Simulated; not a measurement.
# 3-layer 2H-WSSe (2H stacking) in a perpendicular field, part 2 of 2

What dipole does a perpendicular field induce in the 3-layer 2H-WSSe (2H stacking), and does the gap follow? A positive field points along +c.

Plane-wave DFT, PBE-D3(BJ), built-in PAW.

So far, gap along the path (eV): step 3 (single point, field 0) 0.364; step 4 (field 0.1 V/Å) 0.224; step 5 (field -0.1 V/Å) 0.505; step 7 (field -0.3 V/Å) 0.761.

## Step 8: Response, atoms held (continued)

Local field over the applied field, running mean. From the potentials at -0.1 and 0.1 V/Å; running mean over 2.5 Å. The local field over applied field by z:

z (Å), local field over applied field and a bar:
```
      4.5      0.998 ##############################
      5.0      0.995 ##############################
      5.5      0.985 ##############################
      6.0      0.960 #############################
      6.5      0.899 ###########################
      7.0      0.782 #######################
      7.5      0.620 ##################
      8.0      0.444 #############
      8.5      0.271 #######
      9.0      0.137 ###
      9.5      0.069 #
     10.0      0.043 
     10.5      0.034 
     11.0      0.042 
     11.5      0.061 #
     12.0      0.097 ##
     12.5      0.165 ####
     13.0      0.231 ######
     13.5      0.262 #######
     14.0      0.256 #######
     14.5      0.212 ######
     15.0      0.137 ###
     15.5      0.076 #
     16.0      0.046 
     16.5      0.034 
     17.0      0.034 
     17.5      0.049 
     18.0      0.074 #
     18.5      0.130 ###
     19.0      0.203 #####
     19.5      0.253 #######
     20.0      0.264 #######
     20.5      0.239 ######
     21.0      0.175 ####
     21.5      0.102 ##
     22.0      0.058 #
     22.5      0.041 
     23.0      0.036 
     23.5      0.046 
     24.0      0.071 #
     24.5      0.128 ###
     25.0      0.247 #######
     25.5      0.412 ############
     26.0      0.588 #################
     26.5      0.754 ######################
     27.0      0.883 ##########################
     27.5      0.953 #############################
     28.0      0.983 #############################
     28.5      0.994 ##############################
     29.0      0.998 ##############################
     29.5      0.999 ##############################
```

Electrons, planar mean, per unit field. Table of induced electron density by z:

z (Å), induced electron density (e/Å³ per V/Å) and a bar from the least value:
```
      4.5    0.00001 ##############
      5.0    0.00002 ##############
      5.5    0.00007 ###############
      6.0    0.00019 ###############
      6.5    0.00051 #################
      7.0    0.00127 ####################
      7.5    0.00270 ##########################
      8.0    0.00356 ##############################
      8.5    0.00154 #####################
      9.0    0.00084 ##################
      9.5    0.00046 ################
     10.0   -0.00080 ###########
     10.5    0.00001 ##############
     11.0    0.00033 ################
     11.5    0.00013 ###############
     12.0   -0.00068 ###########
     12.5   -0.00085 ###########
     13.0   -0.00198 ######
     13.5   -0.00082 ###########
     14.0    0.00138 ####################
     14.5    0.00177 ######################
     15.0    0.00084 ##################
     15.5    0.00056 #################
     16.0   -0.00029 #############
     16.5   -0.00041 #############
     17.0    0.00030 ################
     17.5    0.00021 ###############
     18.0   -0.00031 #############
     18.5   -0.00071 ###########
     19.0   -0.00154 ########
     19.5   -0.00170 #######
     20.0    0.00039 ################
     20.5    0.00198 #######################
     21.0    0.00114 ###################
     21.5    0.00069 #################
     22.0    0.00027 ################
     22.5   -0.00064 ############
     23.0   -0.00012 ##############
     23.5    0.00030 ################
     24.0    0.00022 ###############
     24.5   -0.00097 ##########
     25.0   -0.00105 ##########
     25.5   -0.00328 
     26.0   -0.00307 #
     26.5   -0.00151 ########
     27.0   -0.00060 ############
     27.5   -0.00022 #############
     28.0   -0.00008 ##############
     28.5   -0.00003 ##############
     29.0   -0.00001 ##############
     29.5    0.00000 ##############
```

The smaller of the gaps on the path and on the k-mesh, counted as 0 under 0.03 eV. Gap against applied field:

| applied field (V/Å) | gap (eV) |
| --- | --- |
| -0.300 | 0.761 |
| -0.100 | 0.505 |
| 0.000 | 0.364 |
| 0.100 | 0.224 |
| 0.500 | 0 |

By hand: between -0.1 and 0.1 V/Å the dipole changes by 0.1606 e·Å, a slope of 0.8032 e·Å²/V. A perfect conductor of thickness t has p = ε₀AEt, so t = 180.95 × 0.8032 / 8.962 = 16.22 Å (e/ε₀ = 180.95 V·Å, A in Å²).

The induced dipole is that of a conductor 16.22 Å thick.

## Step 9: The same run with other settings

This step: plane-wave DFT, PBE-D3(BJ), built-in PAW, but for the change named below.

An input spoilt on purpose, to show how the run answers: it repeats the earlier run at 0.1 V/Å with hamiltonian.xc from pbe to b3-lyp, and scf.max_iter set to 75.

File input.yaml:

```yaml
crystal:
  lattice:
    - [3.2169692132, 0.0, 0.0]
    - [-1.6084846066, 2.7859770619, 0.0]
    - [0.0, 0.0, 33.7390342414]
  atoms:
    - { symbol: Se, position: [0.3333333333, 0.6666666667, 0.2667533379] }
    - { symbol: W, position: [0.0, 0.0, 0.3177120013] }
    - { symbol: S, position: [0.3333333333, 0.6666666667, 0.3634189057] }
    - { symbol: Se, position: [0.0, 0.0, 0.4517116706] }
    - { symbol: W, position: [0.3333333333, 0.6666666667, 0.5026166862] }
    - { symbol: S, position: [0.0, 0.0, 0.5483049677] }
    - { symbol: Se, position: [0.3333333333, 0.6666666667, 0.6365578004] }
    - { symbol: W, position: [0.0, 0.0, 0.6874901162] }
    - { symbol: S, position: [0.3333333333, 0.6666666667, 0.7332466621] }
kpoints:
  mp_grid: { grid: [18, 18, 1] }
  band_path:
    path: [[0, 0, 0], [0.5, 0, 0], [0.33333333, 0.33333333, 0], [0, 0, 0]]
    npoints: 16
hamiltonian:
  xc: b3-lyp
  dispersion: d3bj
scf:
  occupations: { method: fermi_dirac, width: 0.02585 }
  convergence: { dr2_threshold: 1.0e-10 }
  max_iter: 75
efield:
  axis: 3
  dipole_correction: true
  ramp_position: 0.97
  ramp_width: 0.06
  amplitude: 0.1
output:
  write_potential: true
  write_density: true
  volumetric_format: npy
```

Launch:

```
> dft run input.yaml --threads 4 --pin off --max-ram 6144MiB --backend cpu --events-out ev --progress --plain --runs-dir out
```

Wall time 0.02 s (4 threads of Intel Xeon Platinum 8488C (Sapphire Rapids), shared host); peak memory 0.03 GiB.

The program refused the input before any cycle.

The program's message: “Error: YAML parse error: error: line 22 column 7: hamiltonian.xc: unknown variant `b3-lyp`, expected one of `lda`, `lda-pw`, `pw92`, `pbe`, `pbesol`, `rpbe`, `revpbe`, `blyp`, `pbe0`, `revpbe0`, `b3ly …”

The fault put into the input: an unknown functional.

## Step 10: Summary of results

```json
{"gap without field": "0.364 eV", "ionisation energy, upper face": "5.67 eV", "electron affinity, upper face": "5.31 eV", "step between the vacuum levels": "2.03 eV", "equivalent conductor thickness, atoms held": "16.2 Å"}
```

What this shows: The induced dipole equals that of a perfect conductor 16.22 Å thick, while the outer atoms lie 15.74 Å apart; an out-of-plane ε follows only once a thickness t is chosen, by 1 − 1/ε = 16.22 Å / t. The two faces differ: the vacuum level above lies 2.03 eV higher than the one below. The gap of 0.36 eV is closed at 0.5 V/Å. With the field reversed the gap is 0.76 eV at -0.3 V/Å. Semilocal functionals give gaps that are too small, and excitons are not included. Spin-orbit coupling is left out, which matters for the bands of elements this heavy.

[Logs are printed without paths, hosts, clocks, repeated set-up lines and the standing remarks that a program may print on its own settings, such as how far it seeks lower states.]

[Hosts, paths, dates, database ids (printed as entryN), source tags and the programs' standing remarks are cut or masked in the printed files.]

[Maps of the electrostatic potential energy from the program leave out the sawtooth potential of an applied field or a dipole correction, so their vacuum need not be flat; planar profiles and work functions include it.]
